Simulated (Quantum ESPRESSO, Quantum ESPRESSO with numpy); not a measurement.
# Na3TeBr (invented, antiperovskite type): band edges, effective masses and transport, part 5 of 5

Wanted: the gap, valleys, effective masses and constant-relaxation-time transport of Na3TeBr (invented, antiperovskite type).

Quantum ESPRESSO 7.5; DFT PBE, scalar-relativistic, plane waves, GBRV ultrasoft pseudopotentials.

So far, gap on the ground-state mesh (eV): step 2 (a first look on a coarse mesh) 2.03; step 3 (relaxing cell and atoms, occupations fixed, SCF threshold …) 2.41. The relaxed cell has a = 5.834 Å (conventional setting).

### 7. Curvature at the band edges

The curvature is taken from levels at small steps around each extremum, in 13 directions and at two step lengths.

bands.in reads:

```
 &control
  verbosity = 'high'
    calculation='bands',
    prefix='x',
    outdir='./tmp',
    pseudo_dir='./pseudo',
 /
 &system
  nbnd = 31
    ibrav=0,
    nat=5,
    ntyp=3,
    ecutwfc=45.0,
    ecutrho=270.0,
    occupations='fixed',
 /
 &electrons
  diago_full_acc = .true.
  diago_thr_init = 1.0d-9
    conv_thr=1.0d-12,
    mixing_beta=0.7,
    electron_maxstep=100,
 /
ATOMIC_SPECIES
 Br     79.9040  Br.upf
 Te    127.6000  Te.upf
 Na     22.9898  Na.upf
CELL_PARAMETERS angstrom
     5.833507903    0.000000000    0.000000000
     0.000000000    5.833507903    0.000000000
     0.000000000    0.000000000    5.833507903
ATOMIC_POSITIONS crystal
 Br     0.000000000   0.000000000   0.000000000
 Te     0.500000000   0.500000000   0.500000000
 Na     0.500000000   0.500000000   0.000000000
 Na     0.500000000   0.000000000   0.500000000
 Na     0.000000000   0.500000000   0.500000000
K_POINTS crystal
 106
   0.000000000  0.000000000  0.000000000 1
   0.007427453  0.000000000  0.000000000 1
   0.000000000  0.007427453  0.000000000 1
   0.000000000  0.000000000  0.007427453 1
   0.005252002  0.005252002  0.000000000 1
   0.005252002 -0.005252002  0.000000000 1
   0.005252002  0.000000000  0.005252002 1
   0.005252002  0.000000000 -0.005252002 1
      [... 98 more points cut here ...]
```

Started as:

```bash
$ OMP_NUM_THREADS=1 mpirun -n 4 pw.x -nk 4 -in bands.in > bands.out
```

What it wrote:

```text
[banner, memory and clock lines left out]
Program PWSCF v.7.5

     Atomic positions and unit cell read from directory:
     ./tmp/x.save/

     Message from routine setup:
     using ibrav=0 with symmetry is DISCOURAGED, use correct ibrav instead

     G-vector sticks info

     bravais-lattice index     =            0
     lattice parameter (alat)  =      11.0237  a.u.
     unit-cell volume          =    1339.6334 (a.u.)^3
     number of atoms/cell      =            5
     number of atomic types    =            3
     number of electrons       =        40.00
     number of Kohn-Sham states=           31
     kinetic-energy cutoff     =      45.0000  Ry
     charge density cutoff     =     270.0000  Ry
     Exchange-correlation=  SLA  PW   PBX  PBC
                           (   1   4   3   4   0   0   0)

     celldm(1)=  11.023732  celldm(2)=   0.000000  celldm(3)=   0.000000
     celldm(4)=   0.000000  celldm(5)=   0.000000  celldm(6)=   0.000000

     crystal axes: (cart. coord. in units of alat)
               a(1) = (   1.000000   0.000000   0.000000 )
               a(2) = (   0.000000   1.000000   0.000000 )
               a(3) = (   0.000000   0.000000   1.000000 )

     reciprocal axes: (cart. coord. in units 2 pi/alat)
               b(1) = (  1.000000  0.000000  0.000000 )
               b(2) = (  0.000000  1.000000  0.000000 )
               b(3) = (  0.000000  0.000000  1.000000 )

     PseudoPot. # 1 for Br read from file:
     ./pseudo/Br.upf
     Pseudo is Ultrasoft + core correction, Zval =  7.0
     Using radial grid of  879 points,  6 beta functions with:
                l(1) =   0
                l(2) =   0
                l(3) =   1
                l(4) =   1
                l(5) =   2
                l(6) =   2
     Q(r) pseudized with  8 coefficients,  rinner =    1.100   1.100   1.100
                                                       1.100   1.100

     PseudoPot. # 2 for Te read from file:
     ./pseudo/Te.upf
     Pseudo is Ultrasoft + core correction, Zval =  6.0
     Using radial grid of  891 points,  5 beta functions with:
                l(1) =   0
                l(2) =   0
                l(3) =   1
                l(4) =   1
                l(5) =   2
     Q(r) pseudized with  6 coefficients,  rinner =    1.800   1.800   1.800
                                                       1.800   1.800

     PseudoPot. # 3 for Na read from file:
     ./pseudo/Na.upf
     Pseudo is Ultrasoft, Zval =  9.0
     Using radial grid of  819 points,  5 beta functions with:
                l(1) =   0
                l(2) =   0
                l(3) =   1
                l(4) =   1
                l(5) =   2
     Q(r) pseudized with  8 coefficients,  rinner =    1.250   1.250   1.250
                                                       1.250   1.250

     atomic species   valence    mass     pseudopotential
     Br                7.00    79.90400     Br( 1.00)
     Te                6.00   127.60000     Te( 1.00)
     Na                9.00    22.98980     Na( 1.00)

     48 Sym. Ops., with inversion, found

   Cartesian axes

     site n.     atom                  positions (alat units)
         1        Br     tau(   1) = (   0.0000000   0.0000000   0.0000000  )
         2        Te     tau(   2) = (   0.5000000   0.5000000   0.5000000  )
         3        Na     tau(   3) = (   0.5000000   0.5000000   0.0000000  )
         4        Na     tau(   4) = (   0.5000000   0.0000000   0.5000000  )
         5        Na     tau(   5) = (   0.0000000   0.5000000   0.5000000  )

   Crystallographic axes

     site n.     atom                  positions (cryst. coord.)
         1        Br     tau(   1) = (  0.0000000  0.0000000  0.0000000  )
         2        Te     tau(   2) = (  0.5000000  0.5000000  0.5000000  )
         3        Na     tau(   3) = (  0.5000000  0.5000000  0.0000000  )
         4        Na     tau(   4) = (  0.5000000  0.0000000  0.5000000  )
         5        Na     tau(   5) = (  0.0000000  0.5000000  0.5000000  )

     number of k points=   106
                       cart. coord. in units 2pi/alat
        k(    1) = (   0.0000000   0.0000000   0.0000000), wk =   0.0188679
        k(    2) = (   0.0074275   0.0000000   0.0000000), wk =   0.0188679
        k(    3) = (   0.0000000   0.0074275   0.0000000), wk =   0.0188679
        k(    4) = (   0.0000000   0.0000000   0.0074275), wk =   0.0188679
        k(    5) = (   0.0052520   0.0052520   0.0000000), wk =   0.0188679
        k(    6) = (   0.0052520  -0.0052520   0.0000000), wk =   0.0188679
        [...]

                       cryst. coord.
        k(    1) = (   0.0000000   0.0000000   0.0000000), wk =   0.0188679
        k(    2) = (   0.0074275   0.0000000   0.0000000), wk =   0.0188679
        k(    3) = (   0.0000000   0.0074275   0.0000000), wk =   0.0188679
        k(    4) = (   0.0000000   0.0000000   0.0074275), wk =   0.0188679
        k(    5) = (   0.0052520   0.0052520   0.0000000), wk =   0.0188679
        k(    6) = (   0.0052520  -0.0052520   0.0000000), wk =   0.0188679
        [...]

     Dense  grid:   100377 G-vectors     FFT dimensions: (  60,  60,  60)

     Smooth grid:    54795 G-vectors     FFT dimensions: (  48,  48,  48)

     Dynamical RAM for                 wfc:       3.23 MB

     Dynamical RAM for     wfc (w. buffer):       3.23 MB

     Dynamical RAM for           str. fact:       4.59 MB

     Dynamical RAM for           local pot:       0.00 MB

     Dynamical RAM for          nlocal pot:       7.29 MB

     Dynamical RAM for                qrad:       3.96 MB

     Dynamical RAM for          rho,v,vnew:       9.54 MB

     Dynamical RAM for           G-vectors:       6.16 MB

     Dynamical RAM for          h,s,v(r/c):       0.18 MB

     Dynamical RAM for          <psi|beta>:       0.03 MB

     Dynamical RAM for                 psi:       6.46 MB

     Dynamical RAM for                hpsi:       6.46 MB

     Dynamical RAM for                spsi:       6.46 MB

     Dynamical RAM for      wfcinit/wfcrot:       6.48 MB

     Dynamical RAM for           addusdens:      73.52 MB

     The potential is recalculated from file :
     ./tmp/x.save/charge-density

     Starting wfcs are   23 randomized atomic wfcs +    8 random wfcs

     Band Structure Calculation
     Davidson diagonalization with overlap

     Computing kpt #:     1  of    27 on this pool

     Computing kpt #:     2  of    27 on this pool

     Computing kpt #:     3  of    27 on this pool

     Computing kpt #:     4  of    27 on this pool

     Computing kpt #:     5  of    27 on this pool

     Computing kpt #:     6  of    27 on this pool

     Computing kpt #:     7  of    27 on this pool

     Computing kpt #:     8  of    27 on this pool

     Computing kpt #:     9  of    27 on this pool

     Computing kpt #:    10  of    27 on this pool

     Computing kpt #:    11  of    27 on this pool

     Computing kpt #:    12  of    27 on this pool

     Computing kpt #:    13  of    27 on this pool

     Computing kpt #:    14  of    27 on this pool

     Computing kpt #:    15  of    27 on this pool

     Computing kpt #:    16  of    27 on this pool

[...]
Computing kpt #:    20  of    27 on this pool

     Computing kpt #:    21  of    27 on this pool

     Computing kpt #:    22  of    27 on this pool

     Computing kpt #:    23  of    27 on this pool

     Computing kpt #:    24  of    27 on this pool

     Computing kpt #:    25  of    27 on this pool

     Computing kpt #:    26  of    27 on this pool

     Computing kpt #:    27  of    27 on this pool

     ethr =  1.00E-09,  avg # of iterations = 64.5

     End of band structure calculation

          k = 0.0000 0.0000 0.0000 (  6859 PWs)   bands (ev):

   -51.0629 -51.0625 -51.0625 -22.9987 -22.9987 -22.9987 -22.9971 -22.9971
   -22.9971 -22.9562 -22.9562 -22.9562 -12.3576  -8.7997  -0.7742  -0.7742
    -0.7742  -0.0487  -0.0487  -0.0487   2.3589   4.4170   4.4170   7.0143
     7.0143   7.0143   7.9654   7.9654   7.9654   8.6232   8.6232

          k = 0.0074 0.0000 0.0000 (  6859 PWs)   bands (ev):

   -51.0629 -51.0625 -51.0625 -22.9987 -22.9987 -22.9987 -22.9971 -22.9971
   -22.9971 -22.9562 -22.9562 -22.9562 -12.3576  -8.7997  -0.7743  -0.7741
    -0.7741  -0.0492  -0.0487  -0.0487   2.3597   4.4172   4.4175   7.0132
     7.0132   7.0145   7.9643   7.9653   7.9653   8.6095   8.6245

          k = 0.0000 0.0074 0.0000 (  6859 PWs)   bands (ev):

   -51.0629 -51.0625 -51.0625 -22.9987 -22.9987 -22.9987 -22.9971 -22.9971
   -22.9971 -22.9562 -22.9562 -22.9562 -12.3576  -8.7997  -0.7743  -0.7741
    -0.7741  -0.0492  -0.0487  -0.0487   2.3597   4.4172   4.4175   7.0132
     7.0132   7.0145   7.9643   7.9653   7.9653   8.6095   8.6245

          k = 0.0000 0.0000 0.0074 (  6859 PWs)   bands (ev):

   -51.0629 -51.0625 -51.0625 -22.9987 -22.9987 -22.9987 -22.9971 -22.9971
   -22.9971 -22.9562 -22.9562 -22.9562 -12.3576  -8.7997  -0.7743  -0.7741
    -0.7741  -0.0492  -0.0487  -0.0487   2.3597   4.4172   4.4175   7.0132
     7.0132   7.0145   7.9643   7.9653   7.9653   8.6095   8.6245

     [... levels at further points cut ...]
          k = 0.0161-0.0161-0.0161 (  6862 PWs)   bands (ev):

   -51.0629 -51.0625 -51.0625 -22.9987 -22.9987 -22.9987 -22.9971 -22.9971
   -22.9971 -22.9563 -22.9562 -22.9562 -12.3576  -8.7994  -0.7752  -0.7752
    -0.7716  -0.0563  -0.0496  -0.0496   2.3697   4.4224   4.4224   7.0012
     7.0012   7.0135   7.9474   7.9659   7.9659   8.5607   8.5607

     XML data file, pseudopotentials, collected wavefunctions
```

Elapsed: 64 s, on 4 MPI ranks of Arm Neoverse V2, shared host; peak memory 0.14 GiB; 4.3 min of CPU time.

Numbers from this step:

```
gap                             : 2.408 eV
least direct gap at the extrema : 2.408 eV
```

Principal masses from central differences at 0.008 and 0.03 1/Å; none where several bands meet, where no mass tensor could be fitted or where the gap at the point is too small for a parabola; 0.04 and 0.08 1/Å away from Γ, extrapolated to zero step, since the plane-wave count jumps with k. Band extrema:

```csv
band,point,k1,k2,k3,valleys in the zone,degeneracy,E - E_VBM (eV),direct gap there (eV),m1 (m_e),m2 (m_e),m3 (m_e),DOS mass of one valley (m_e),conductivity mass (m_e),non-parabolicity (1/eV)
conduction,Γ,0,0,0,1,1,2.408,2.408,0.318,0.318,0.318,0.318,0.318,-
valence,Γ,0,0,0,1,3,0,2.408,-,-,-,-,-,-
```

Cartesian directions of the cell. Directional masses, by row:

```csv
band,point,branch from the edge,offset from the edge (eV),m along 100 (m_e),m along 010 (m_e),m along 001 (m_e),m along 110 (m_e),m along 101 (m_e),m along 011 (m_e),m along 111 (m_e)
conduction,Γ,1,0,0.318,0.318,0.318,0.318,0.318,0.318,0.318
valence,Γ,1,0,3.06,3.06,3.06,4.12,4.12,4.12,3.68
valence,Γ,2,0,3.06,3.06,3.06,3.06,3.06,3.06,3.68
valence,Γ,3,0,0.468,0.468,0.468,0.45,0.45,0.45,0.445
```

Band alignment, in eV, zero at the valence-band maximum:

```csv
,energy (eV)
conduction Γ,2.41
valence Γ,0.00
valence Γ,0.00
valence Γ,0.00
```

The refined gap is 2.408 eV, within a few meV of the value on the ground-state mesh. The valence top is threefold here, which spin–orbit coupling would split.

### 8. Transport from the interpolated bands

The bands are interpolated by star functions and summed on a fine mesh. With rigid bands and one relaxation time τ, the Seebeck coefficient is free of τ and the conductivities scale with it.

This step: DFT PBE, scalar-relativistic, plane waves, GBRV ultrasoft pseudopotentials (Quantum ESPRESSO with numpy post-processing).

Numbers from this step:

* hole density-of-states mass at 300 K: 6.71 m_e, all valleys
* electron density-of-states mass at 300 K: 0.334 m_e, all valleys; rough where light
* gap used: 2.408 eV

Rigid bands, constant relaxation time; rows that the mesh does not resolve are left out; x, y and z agree. Transport, by row, the first 40 of 46 rows:

```csv
T (K),"doping (cm^-3, + holes)",mu - E_VBM (eV),S x (uV/K),sigma/tau x (1/(Ω m s)),kappa_e/tau x (W/(m K s)),S² sigma/tau x (W/(m K² s)),"R_H, B along z (cm³/C)",Lorenz number (1e-8 V²/K²),conductivity mass (m_e),minority/majority carriers,mean S with tau ~ 1/DOS (uV/K)
300,-1.00e21,3.253,-11.3,4.87e19,3.58e14,6.27e9,-0.00623,2.45,0.579,1.00e-55,2.6
300,-3.00e20,2.843,-23.5,1.99e19,1.44e14,1.10e10,-0.0208,2.41,0.424,2.50e-48,-9.9
300,-1.00e20,2.628,-47.4,7.53e18,5.24e13,1.69e10,-0.0622,2.32,0.374,3.10e-44,-27.6
300,-3.00e19,2.505,-98,2.39e18,1.55e13,2.29e10,-0.208,2.16,0.354,1.20e-41,-69.9
300,-3.00e18,2.401,-260.7,2.46e17,1.41e12,1.67e10,-2.08,1.9,0.343,6.80e-39,-220.5
300,-1.00e18,2.369,-352,8.25e16,4.63e11,1.02e10,-6.24,1.87,0.342,7.10e-38,-310.2
300,-1.00e17,2.308,-548.9,8.26e15,4.60e10,2.49e9,-62.4,1.85,0.341,7.50e-36,-506.3
300,1.00e17,0.2167,953.6,7.75e14,4.72e9,7.05e8,95.8,2.03,3.64,7.60e-36,870.9
300,1.00e18,0.1571,755.3,7.75e15,4.72e10,4.42e9,9.58,2.03,3.64,7.60e-38,672.5
300,3.00e18,0.1287,660.6,2.32e16,1.41e11,1.01e10,3.19,2.03,3.64,8.40e-39,577.9
300,1.00e19,0.0975,557.1,7.75e16,4.71e11,2.40e10,0.957,2.03,3.64,7.50e-40,474.4
300,3.00e19,0.0687,463.1,2.32e17,1.41e12,4.98e10,0.319,2.03,3.64,8.20e-41,380.5
300,1.00e20,0.0364,361.6,7.69e17,4.69e12,1.01e11,0.0949,2.03,3.66,7.10e-42,279.2
300,3.00e20,0.0048,272.8,2.28e18,1.39e13,1.69e11,0.031,2.03,3.72,7.00e-43,191.1
300,1.00e21,-0.0361,186.3,7.28e18,4.37e13,2.53e11,0.00852,2,3.87,4.30e-44,107.3
600,-1.00e21,3.247,-23.1,4.85e19,7.05e14,2.60e10,-0.00624,2.42,0.581,8.80e-28,2.8
600,-3.00e20,2.837,-47.2,1.97e19,2.73e14,4.38e10,-0.0209,2.31,0.43,8.20e-24,-20.6
600,-1.00e20,2.618,-90.9,7.38e18,9.52e13,6.09e10,-0.0625,2.15,0.382,1.70e-21,-56.3
600,-3.00e19,2.482,-165.9,2.33e18,2.75e13,6.40e10,-0.208,1.97,0.363,7.80e-20,-125.1
600,-1.00e19,2.402,-250,7.88e17,8.92e12,4.93e10,-0.625,1.89,0.358,1.10e-18,-205.9
600,-3.00e18,2.331,-349.7,2.38e17,2.64e12,2.91e10,-2.08,1.85,0.355,1.50e-17,-304.1
600,-1.00e18,2.272,-443.2,7.94e16,8.78e11,1.56e10,-6.25,1.84,0.355,1.40e-16,-397.1
600,-1.00e17,2.152,-641,7.95e15,8.76e10,3.27e9,-62.5,1.84,0.354,1.40e-14,-594.7
600,1.00e17,0.5025,1049,6.22e14,5.08e9,6.85e8,74.7,1.36,4.53,1.40e-14,992.9
600,1.00e18,0.3834,850.9,6.22e15,5.08e10,4.50e9,7.47,1.36,4.53,1.40e-16,794.5
600,3.00e18,0.3266,756.2,1.87e16,1.52e11,1.07e10,2.49,1.36,4.53,1.60e-17,699.8
600,1.00e19,0.2643,652.5,6.22e16,5.08e11,2.65e10,0.746,1.36,4.53,1.40e-18,596.2
600,3.00e19,0.2073,557.9,1.86e17,1.52e12,5.80e10,0.248,1.36,4.54,1.60e-19,501.8
600,1.00e20,0.1445,454.5,6.20e17,5.05e12,1.28e11,0.0741,1.36,4.55,1.40e-20,399.2
600,3.00e20,0.0861,360.9,1.84e18,1.50e13,2.40e11,0.0243,1.36,4.58,1.50e-21,307.6
600,1.00e21,0.0185,260.1,6.00e18,4.86e13,4.06e11,0.00691,1.35,4.7,1.20e-22,214.2
900,-3.00e20,2.826,-69.7,1.93e19,3.82e14,9.37e10,-0.021,2.2,0.439,1.70e-15,-32.6
900,-1.00e20,2.599,-127.2,7.18e18,1.31e14,1.16e11,-0.0628,2.02,0.393,9.30e-14,-84.1
900,-3.00e19,2.445,-212.8,2.25e18,3.82e13,1.02e11,-0.209,1.89,0.376,2.30e-12,-165.6
900,-1.00e19,2.341,-301.4,7.61e17,1.26e13,6.91e10,-0.627,1.84,0.37,2.60e-11,-252.6
900,-3.00e18,2.241,-402.9,2.29e17,3.75e12,3.72e10,-2.09,1.82,0.369,3.10e-10,-353.4
900,-1.00e18,2.154,-496.9,7.66e16,1.25e12,1.89e10,-6.27,1.81,0.368,2.90e-9,-447.2
900,-1.00e17,1.974,-695,7.66e15,1.25e11,3.70e9,-62.7,1.81,0.368,2.90e-7,-645.2
900,1.00e17,0.8077,1085,5.30e14,5.04e9,6.23e8,61,1.06,5.32,2.90e-7,1063
900,1.00e18,0.6291,886.3,5.30e15,5.02e10,4.16e9,6.1,1.05,5.32,2.90e-9,866.1
```

Mean of the diagonal. Seebeck coefficient against p-type doping:

```csv
p-type doping (cm^-3),300 K (μV/K),600 K (μV/K),900 K (μV/K)
1.0e17,954,1049,1085
1.0e18,755,851,886
3.0e18,661,756,792
1.0e19,557,652,688
3.0e19,463,558,593
1.0e20,362,454,490
3.0e20,273,361,395
1.0e21,186,260,292
```

The density of states has structure finer than the step of the table below, so its rows give means over 0.2 eV, whole bins alone (the curve runs from -1.5 to 3.9 eV). Peaks (eV: height): -0.98: 13.8, -0.62: 13.7, -0.14: 25.2.

Density of states against energy, zero at the valence-band maximum; means over each step:

```csv
energy (eV),density of states (states/eV/cell)
-1.4,0
-1.2,2.18
-1.0,11.2
-0.8,6.57
-0.6,11.0
-0.4,8.75
-0.2,17.3
0.0,2.97
0.2,0
0.4,0
0.6,0
0.8,0
1.0,0
1.2,0
1.4,0
1.6,0
1.8,0
2.0,0
2.2,0
2.4,0.0250
2.6,0.128
2.8,0.210
3.0,0.310
3.2,0.430
3.4,0.597
3.6,0.782
3.8,1.06
```

Settings: bands on 8×8×8 points, 274 star functions (5 a point), sums on 55×55×55; no shift of the gap.

The thermal density-of-states mass of electrons, 0.33 mₑ, agrees with 0.32 mₑ from the curvature and the valley count.

### 9. Results

| Item | Value |
| --- | --- |
| gap | 2.408 eV, direct |
| valence-band maximum | Γ |
| conduction-band minimum | Γ |
| electron masses (mₑ) | 0.318, 0.318, 0.318 |
| hole masses along [100], from the top branch down (mₑ) | 3.06, 3.06, 0.468 |
| hole masses along [111], from the top branch down (mₑ) | 3.68, 3.68, 0.445 |
| Seebeck coefficient at 300 K, p-type 1e19 cm⁻³ (x, y, z) | 557, 557, 557 µV/K |

What this shows: Na3TeBr (invented, antiperovskite type) has a direct gap of 2.41 eV at this level, from Γ to Γ, with conductivity masses of 0.32 mₑ (from the curvature) for electrons and 3.6 mₑ (thermal average) for holes. The conduction valley is nearly isotropic. The valence top is 3-fold degenerate, so holes have several branches whose masses depend on direction. Spin–orbit coupling, left out here, would split a branch off, which lowers the hole density of states and the p-type Seebeck coefficient. At 1e20 cm⁻³ and 300 K the power factor over τ is larger for holes, by a factor of 6.0; equal relaxation times are assumed, which favours heavy bands. Between 1e17 and 1e18 cm⁻³ the Seebeck coefficient of holes falls by 198 µV/K, the (k/e) ln 10 = 198 µV/K a decade of a non-degenerate gas. Semilocal functionals usually give gaps that are too small, and light masses that are too light along with them. Spin–orbit coupling is left out, which can shift and split bands of the heavier elements. The structure was built on a prototype and is not known to exist; its stability against other structures was not tested. A zone-centre mode is imaginary: this structure is unstable and would distort.

[Launcher and loader lines and one remark on files are left out of these logs.]

[Logs are printed without paths, hosts, clocks, repeated set-up lines and the standing remarks that a program may print on its own settings, such as how far it seeks lower states.]

[Hosts, paths, dates, database ids (printed as entryN), source tags and the programs' standing remarks are cut or masked in the printed files.]
